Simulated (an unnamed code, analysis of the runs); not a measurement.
# Scatterers in a Ga chain started as a zigzag, part 2 of 2

Wanted: T(E), conductance and thermopower of the chain with each of a few defects.

unnamed code; DFT PBE, plane waves, PAW; relaxation of a chain's period (the session's first sound run).

So far, channels at the energy nearest the Fermi level, one spin: step 3 (the wire at its relaxed period) 4.

## (5) Transmission

This step: DFT PBE, plane waves, PAW; transmission of a junction in a chain (unnamed code).

The cell is now read as a scatterer between two semi-infinite leads, named by two sites one period apart. The scattering states in its self-consistent potential are matched to the leads' states at each energy. One point across is taken; the program will flag that the box is too narrow for that.

Contents of input.yaml:

```yaml
crystal:
  lattice:
    - [9.0, 0.0, 0.0]
    - [0.0, 7.5, 0.0]
    - [0.0, 0.0, 19.4314394685]
  atoms:
    - { symbol: Ga, position: [0.362015074, 0.5, 0.0] }
    - { symbol: Ga, position: [0.637984926, 0.5, 0.0625] }
    - { symbol: Ga, position: [0.362015074, 0.5, 0.125] }
    - { symbol: Ga, position: [0.637984926, 0.5, 0.1875] }
    - { symbol: Ga, position: [0.362015074, 0.5, 0.25] }
    - { symbol: Ga, position: [0.637984926, 0.5, 0.3125] }
    - { symbol: Ga, position: [0.3675015923, 0.517967998, 0.3794916095] }
    - { symbol: Ga, position: [0.6256297943, 0.6046595642, 0.440881898] }
    - { symbol: Ga, position: [0.2240006223, 0.5583504942, 0.5020927462] }
    - { symbol: Ga, position: [0.6111886445, 0.4183035512, 0.5579090665] }
    - { symbol: Ga, position: [0.362015074, 0.5, 0.625] }
    - { symbol: Ga, position: [0.637984926, 0.5, 0.6875] }
    - { symbol: Ga, position: [0.362015074, 0.5, 0.75] }
    - { symbol: Ga, position: [0.637984926, 0.5, 0.8125] }
    - { symbol: Ga, position: [0.362015074, 0.5, 0.875] }
    - { symbol: Ga, position: [0.637984926, 0.5, 0.9375] }
    - { symbol: Cl, position: [0.2335087729, 0.8648546084, 0.502497835] }
kpoints:
  mp_grid: { grid: [1, 1, 7] }
scf:
  occupations: { method: fermi_dirac, width: 0.05 }
hamiltonian:
  xc: pbe
output:
  transmission:
    e_range: [-2, 2]
    de: 0.035
    kmesh: [1, 1]
    reduced_basis: true
    leads: [[14, 0]]
  dos: { projected: true, e_range: [-4, 3] }
  write_potential: true
  write_density: true
  volumetric_format: npy
  elf: true
```

Run with:

```
dft run input.yaml --threads 4 --pin off --max-ram 8192MiB --backend cpu --events-out ev --progress --plain --runs-dir out
```

Run time: 1.9 min. Hardware: 4 threads of Intel Xeon Platinum 8259CL at 2.50GHz (Skylake/Cascade Lake), shared host; peak memory 3 GiB.

Numbers from this step:

| Quantity | Value |
| --- | --- |
| energy at zero smearing | -61599.0423 eV |
| transmission at the energy nearest the Fermi level, one spin | 2.367 |
| step of the lead's Hamiltonian | 97.6 meV |
| conductance of the junction | 2.371 G₀ |

Transmission, one spin against energy, zero at the Fermi level:

energy (eV), transmission, one spin and a bar:
```
    -2.00       1.12 ##########
    -1.90       0.99 #########
    -1.79       0.85 ########
    -1.69       0.67 ######
    -1.58       0.37 ###
    -1.48       0.00 
    -1.37       0.00 
    -1.23       0.04 
    -1.12       0.61 ######
    -1.05       1.88 #################
    -1.02       1.82 #################
    -0.92       1.01 #########
    -0.81       0.78 #######
    -0.70       0.71 #######
    -0.60       0.63 ######
    -0.49       1.39 #############
    -0.39       1.70 ################
    -0.28       1.93 ##################
    -0.18       2.12 ####################
    -0.07       2.28 #####################
    -0.01       2.37 ######################
     0.07       2.45 #######################
     0.17       2.55 ########################
     0.24       2.60 ########################
     0.28       1.57 ###############
     0.38       2.74 #########################
     0.48       2.81 ##########################
     0.59       2.87 ###########################
     0.69       2.92 ###########################
     0.80       2.97 ############################
     0.91       3.00 ############################
     1.01       3.02 ############################
     1.11       3.06 ############################
     1.22       3.10 #############################
     1.36       3.15 #############################
     1.47       3.19 ##############################
     1.57       3.21 ##############################
     1.68       3.23 ##############################
     1.78       3.23 ##############################
     1.89       3.22 ##############################
     1.99       3.18 #############################
```

The open channels of the lead, one spin by energy, zero at the Fermi level:

```tsv
energy (eV)	open channels of the lead, one spin
-2.000	2
-1.895	2
-1.790	2
-1.685	2
-1.615	2
-1.510	0
-1.405	0
-1.300	1
-1.195	2
-1.090	2
-0.985	2
-0.915	2
-0.810	2
-0.705	2
-0.600	2
-0.495	4
-0.390	4
-0.285	4
-0.215	4
-0.110	4
-0.005	4
0.100	4
0.205	4
0.310	4
0.415	4
0.485	4
0.590	4
0.695	4
0.800	4
0.905	4
1.010	4
1.115	5
1.185	5
1.290	5
1.395	5
1.500	5
1.605	5
1.710	5
1.815	5
1.885	5
```

Projected DOS an atom over height of the atomic layer and energy from the Fermi level. Layers: Ga Ga Ga Ga Ga Ga Ga Ga GaCl Ga Ga Ga Ga Ga Ga Ga (hydrogen named only where alone); broadened by a Gaussian of 0.15 eV, since few k-points sample the long cell.

Values in states/eV, 22 rows by 16 columns, each cell a mean:
```
0.77 0.71 0.68 0.88 0.68 0.48 0.73 0.67 0.23 0.69 0.66 0.52 0.68 0.85 0.66 0.67
1.18 0.93 0.80 0.92 0.64 0.43 0.62 0.67 0.20 0.70 0.56 0.46 0.70 0.93 0.82 0.94
0.66 0.60 0.57 0.56 0.65 0.44 0.55 0.80 0.25 0.80 0.54 0.40 0.66 0.60 0.56 0.60
0.36 0.47 0.56 0.41 0.40 0.47 0.64 0.66 0.22 0.70 0.62 0.39 0.38 0.46 0.56 0.41
0.26 0.50 0.57 0.42 0.28 0.46 0.71 0.68 0.20 0.72 0.66 0.41 0.27 0.47 0.58 0.47
0.43 0.36 0.27 0.30 0.37 0.47 0.46 0.39 0.16 0.42 0.48 0.45 0.33 0.27 0.29 0.41
0.72 0.46 0.23 0.29 0.57 0.77 0.59 0.39 0.17 0.44 0.66 0.73 0.48 0.23 0.27 0.56
0.41 0.39 0.40 0.43 0.56 0.59 0.41 0.43 0.15 0.44 0.45 0.59 0.54 0.40 0.39 0.40
0.33 0.52 0.82 0.93 0.92 0.75 0.51 0.76 0.30 0.75 0.54 0.80 0.96 0.90 0.74 0.43
0.66 0.76 0.86 0.94 0.93 0.85 0.70 0.86 0.39 0.87 0.69 0.90 0.94 0.94 0.82 0.73
1.40 1.33 1.17 1.03 0.83 0.70 0.55 0.64 0.34 0.65 0.57 0.72 0.90 1.09 1.22 1.36
0.59 0.58 0.49 0.44 0.39 0.37 0.31 0.43 0.34 0.42 0.31 0.38 0.40 0.46 0.51 0.59
0.20 0.20 0.21 0.21 0.25 0.30 0.32 0.42 0.37 0.40 0.29 0.29 0.22 0.20 0.21 0.20
0.20 0.17 0.21 0.21 0.23 0.29 0.31 0.38 0.35 0.37 0.28 0.27 0.21 0.20 0.20 0.17
0.15 0.11 0.15 0.14 0.15 0.21 0.18 0.26 0.35 0.26 0.18 0.19 0.14 0.14 0.15 0.11
0.06 0.15 0.09 0.12 0.11 0.12 0.22 0.07 1.26 0.08 0.21 0.13 0.09 0.15 0.08 0.16
0.10 0.19 0.12 0.16 0.14 0.14 0.31 0.15 3.47 0.13 0.31 0.14 0.14 0.17 0.12 0.19
0.21 0.20 0.22 0.20 0.21 0.22 0.32 0.31 3.16 0.30 0.35 0.20 0.22 0.19 0.23 0.19
0.25 0.09 0.22 0.13 0.15 0.21 0.13 0.30 0.73 0.30 0.15 0.18 0.18 0.11 0.24 0.09
0.30 0.21 0.26 0.22 0.22 0.23 0.25 0.32 0.34 0.32 0.25 0.22 0.23 0.22 0.26 0.20
0.25 0.38 0.23 0.32 0.31 0.19 0.45 0.27 0.57 0.27 0.44 0.22 0.26 0.36 0.21 0.39
0.05 0.11 0.05 0.08 0.08 0.04 0.13 0.06 0.15 0.05 0.13 0.05 0.06 0.10 0.04 0.11
```
Columns: height of the atomic layer (Å) from 0 to 18.2 (not evenly spaced); rows upwards: energy from the Fermi level (eV) from -3.98 to 1.47.

ELF in the cb plane at fractional x = 0.224, with atoms of Ga and Cl within 0.2 Å of it. It is the smooth field of the valence electrons, not physical close to the nuclei.

Ten even steps from '0' (0.00) to '9' (0.88), each cell a mean:
```
00000000000000000257999998631000000000000000
00000000000000000369997899741000000000000000
00000000000000000269984699731000000000000000
00000000000000000148987898620000000000000000
11111101112110000015789886300000111211111111
22332212233322110002455542100011233332222222
34454333445543332212222222112233345544334444
55565544556655444443310123444444566555555555
55566655556765555554312024555555666555666655
65556665556766555665310134665556776555666555
65556665556765555566543346655556676555666655
55566655566654444446655565555455666555556655
44555444555543333334577754333444455544445555
23333333444422111112355431112222344432223443
11221112222211000000112110000111122211112222
00010001111100000000000000000000111100001111
00000000000000000000000000000000000000000000
00000000000000000000122210000000000000000000
00000000000000000012455543100000000000000000
00000000000000000135788876410000000000000000
```
Columns run along c (16.0 Å, from fractional 0.09 to 0.91 of the cell), rows up along b (7.5 Å). Atoms in or near the plane, at fractional coordinates: Ga at (0.50, 0.56), Cl at (0.50, 0.86).

Valence density in the cb plane at fractional x = 0.224, with atoms of Ga and Cl within 0.2 Å of it. It is the smooth field of the valence electrons, not physical close to the nuclei.

Ten steps, logarithmic in the rise over the least value, from '0' (0 e/Å³) to '9' (36 e/Å³), each cell a mean:
```
00000000000000000000123220000000000000000000
00000000000000000001233331000000000000000000
00000000000000000001331331000000000000000000
00000000000000000001233331000000000000000000
00000000000000000000123220000000000000000000
00000000000000000000112110000000000000000000
00000000000000000000122210000000000000000000
00000000000000000000157621000000000000000000
00000000000000000001279831000000000000000000
00000000000000000001257621000000000000000000
00000000000000000000122210000000000000000000
00000000000000000000001100000000000000000000
00000000000000000000000000000000000000000000
00000000000000000000000000000000000000000000
00000000000000000000000000000000000000000000
00000000000000000000000000000000000000000000
00000000000000000000000000000000000000000000
00000000000000000000000000000000000000000000
00000000000000000000000000000000000000000000
00000000000000000000011100000000000000000000
```
Columns run along c (16.0 Å, from fractional 0.09 to 0.91 of the cell), rows up along b (7.5 Å). Atoms in or near the plane, at fractional coordinates: Ga at (0.50, 0.56), Cl at (0.50, 0.86).

Electrostatic potential energy in the cb plane at fractional x = 0.224, with atoms of Ga and Cl within 0.2 Å of it. With pseudopotentials it is smooth inside the atoms' cores, unlike the true potential.

Ten even steps from '0' (-20 eV) to '9' (4 eV), each cell a mean:
```
99999999999999999999731269999999999999999999
99999999999999999999400018999999999999999999
99999999999999999998200007999999999999999999
99999999999999999999400028999999999999999999
99999999999999999999731268999999999999999999
99999999999999999999865678999999999999999999
99999999999999999988621147899999999999999999
98889999888999888887200016888889999889999888
88888998888999888886100005888888998888998888
88778998778899877887200006887788988778898877
88788998878899888888520147887788988778998878
88888998888999988898876678988889998888999888
99899999999999999999988899998899999999999989
99999999999999999999999999999999999999999999
99999999999999999999999999999999999999999999
99999999999999999999999999999999999999999999
99999999999999999999999999999999999999999999
99999999999999999999999999999999999999999999
99999999999999999999999999999999999999999999
99999999999999999999988899999999999999999999
```
Columns run along c (16.0 Å, from fractional 0.09 to 0.91 of the cell; values clipped at the 3rd and 97th percentile), rows up along b (7.5 Å). Atoms in or near the plane, at fractional coordinates: Ga at (0.50, 0.56), Cl at (0.50, 0.86).

By hand: the program gives 2.7216 × 10^14 S/m² over the cell's cross-section of 67.50 Å² = 6.750 × 10^-19 m², so one cell conducts 1.837 × 10^-4 S. Divided by G0 = 2e²/h = 7.748 × 10^-5 S this is 2.37 G0, a resistance of 5.44 kΩ.

The conductance is 2.37 G₀, with 4 channels a spin open in the lead. The lead's Hamiltonian steps by 97.6 meV, which the program calls too much for a lead. The largest term of the program's error estimate is 10 %.

## (6) Conductance and thermopower from T(E)

This step: Landauer integrals over the computed T(E), interpolated linearly between its energies (analysis of the runs above).

Conductance and thermopower are moments of T(E) over the thermal window; sliding the window along E stands for a gate that leaves T(E) rigid.

This step gave:

```
conductance at 300 K, interpolated from T(E) : 2.371 G₀
thermopower at 300 K                         : -3.750 μV/K
Lorenz number over L0                        : 0.9953
```

T(E) held rigid; rough near sharp steps of T(E). The conductance at 300 K by shift of the leads' level:

```tsv
shift of the leads' level (eV)	conductance at 300 K (G₀)
-1.65	0.571
-1.55	0.232
-1.45	0.0134
-1.20	0.184
-1.10	1.06
-1.00	1.51
-0.90	1.00
-0.80	0.780
-0.65	0.714
-0.55	1.09
-0.45	1.52
-0.35	1.79
-0.25	1.99
-0.10	2.24
0.00	2.37
0.10	2.48
0.20	2.50
0.35	2.64
0.45	2.78
0.55	2.85
0.65	2.90
0.75	2.94
0.90	3.00
1.00	3.02
1.10	3.06
1.20	3.10
1.30	3.13
1.45	3.18
1.55	3.21
1.65	3.22
```

T(E) held rigid; rough near sharp steps of T(E). The thermopower at 300 K by shift of the leads' level:

```tsv
shift of the leads' level (eV)	thermopower at 300 K (μV/K)
-1.65	33.7
-1.50	216
-1.25	-216
-1.10	-73.4
-0.95	30.1
-0.80	11.7
-0.65	-10.1
-0.50	-23.3
-0.35	-9.53
-0.20	-5.99
-0.05	-4.20
0.15	-0.642
0.30	-11.7
0.45	-2.03
0.60	-1.36
0.75	-1.06
0.90	-0.686
1.05	-0.831
1.20	-0.913
1.35	-0.770
1.50	-0.587
1.65	-0.302
```

The two levels move by half the bias each and T(E) is held rigid. Table of current from the zero-bias T(E) by bias:

```tsv
bias (V)	current from the zero-bias T(E) (μA)
0.000	0
0.100	18.4
0.200	36.7
0.300	54.9
0.400	72.9
0.500	90.2
0.600	107
0.700	124
0.800	141
0.900	158
1.000	174
1.100	190
1.200	204
1.300	219
1.400	233
1.500	247
1.600	261
1.700	276
1.800	291
1.900	307
2.000	324
```

By hand, Mott's formula: S = −(π²k²T/3e) d ln T/dE, and π²k²T/3e = 7.33 μV/K × eV at 300 K. The computed T is 2.28 at -0.075 eV and 2.45 at +0.065 eV, so d ln T/dE ≈ 0.520 per eV and S ≈ -3.81 μV/K, against -3.75 from the integrals.

The thermopower is -3.75 μV/K. The Lorenz ratio is 1.00, where the Wiedemann-Franz law gives 1. Moving the level by up to 0.1 eV either way gives -4.7 to -2.6 μV/K.

## (7) The same system on other settings: scf.algorithm = "density_mixing"

This step: DFT PBE, plane waves, PAW; transmission of a junction in a chain; changed: scf.algorithm = "density_mixing" (unnamed code).

The atoms of the transmission run (Cl placed at the side, top site) are kept and the input is varied, to see whether the result depends on it. The ELF is not written this time.

input.yaml, as its differences from that of step 5:

```diff
@@ -27,2 +27,3 @@
   occupations: { method: fermi_dirac, width: 0.05 }
+  algorithm: density_mixing
 hamiltonian:
@@ -40,2 +41 @@
   volumetric_format: npy
-  elf: true
```

It took 1.8 min on 4 threads; peak memory 3 GiB.

The transmission, one spin by energy, zero at the Fermi level:

```tsv
energy (eV)	transmission, one spin
-2.000	1.12
-1.790	0.847
-1.615	0.494
-1.405	0
-1.195	0.108
-1.055	1.88
-0.985	1.46
-0.810	0.775
-0.600	0.635
-0.390	1.70
-0.215	2.06
-0.005	2.37
0.205	2.58
0.240	2.60
0.415	2.76
0.590	2.87
0.800	2.97
1.010	3.02
1.185	3.09
1.395	3.17
1.605	3.22
1.815	3.23
```

Open channels of the lead, one spin against energy, zero at the Fermi level:

energy (eV), open channels of the lead, one spin and a bar:
```
    -2.00       2.00 ############
    -1.90       2.00 ############
    -1.79       2.00 ############
    -1.69       2.00 ############
    -1.58       2.00 ############
    -1.48       0.00 
    -1.37       0.00 
    -1.23       2.00 ############
    -1.12       2.00 ############
    -1.02       2.00 ############
    -0.92       2.00 ############
    -0.81       2.00 ############
    -0.70       2.00 ############
    -0.60       2.00 ############
    -0.49       4.00 ########################
    -0.39       4.00 ########################
    -0.28       4.00 ########################
    -0.18       4.00 ########################
    -0.07       4.00 ########################
    -0.01       4.00 ########################
     0.07       4.00 ########################
     0.17       4.00 ########################
     0.28       3.00 ##################
     0.38       4.00 ########################
     0.48       4.00 ########################
     0.59       4.00 ########################
     0.69       4.00 ########################
     0.80       4.00 ########################
     0.91       4.00 ########################
     1.01       4.00 ########################
     1.11       5.00 ##############################
     1.22       5.00 ##############################
     1.36       5.00 ##############################
     1.47       5.00 ##############################
     1.57       5.00 ##############################
     1.68       5.00 ##############################
     1.78       5.00 ##############################
     1.89       5.00 ##############################
     1.99       5.00 ##############################
```

It took 1.8 min against 1.9 min for the run it varies, and the conductance is 2.37 G₀ against 2.37 G₀.

The transmission at the energy nearest the Fermi level, one spin, channels at the energy nearest the Fermi level, one spin, step of the lead's Hamiltonian and conductance of the junction stay within 0.2 % plus 0.001 of the run it varies.

## (8) What came out

```
conductance of the perfect wire              : 4.00 G₀
conductance, Cl placed at the side, top site : 2.37 G₀
thermopower, Cl placed at the side, top site : -3.75 μV/K
```

In words: Summed over the computed window, 58 % of the lead's open channels pass the defect; the conductance at 300 K is 2.37 G₀. With Cl placed at the side, top site, 59 % of the conductance of that run's own lead (4.00 G₀) is left. Transport is coherent and elastic here: the atoms are frozen, so scattering by vibrations plays no part. With Cl placed at the side, top site several atoms of the wire itself moved far in the relaxation, so the changed stretch between the held leads may scatter as well as the defect. Adsorbates are named by the site where they were placed; the distances after each relaxation show where they ended. The free region is short: held atoms still bear up to 0.4 eV/Å after a relaxation, and in that cell it isn't centred on the defect. In 2 runs the program finds the step of the lead's Hamiltonian too large, so longer leads may change the transmission. A cell with an odd number of electrons ran without spin; a level of the scatterer near the Fermi level could split if spin were allowed. The program marked the mesh across the current as unconverged (a run): one point across may be too few, as where atoms come near their images or a face has no vacuum.

[Logs are printed without paths, hosts, clocks, repeated set-up lines and the standing remarks that a program may print on its own settings, such as how far it seeks lower states.]

[Hosts, paths, dates, database ids (printed as entryN), source tags and the programs' standing remarks are cut or masked in the printed files.]
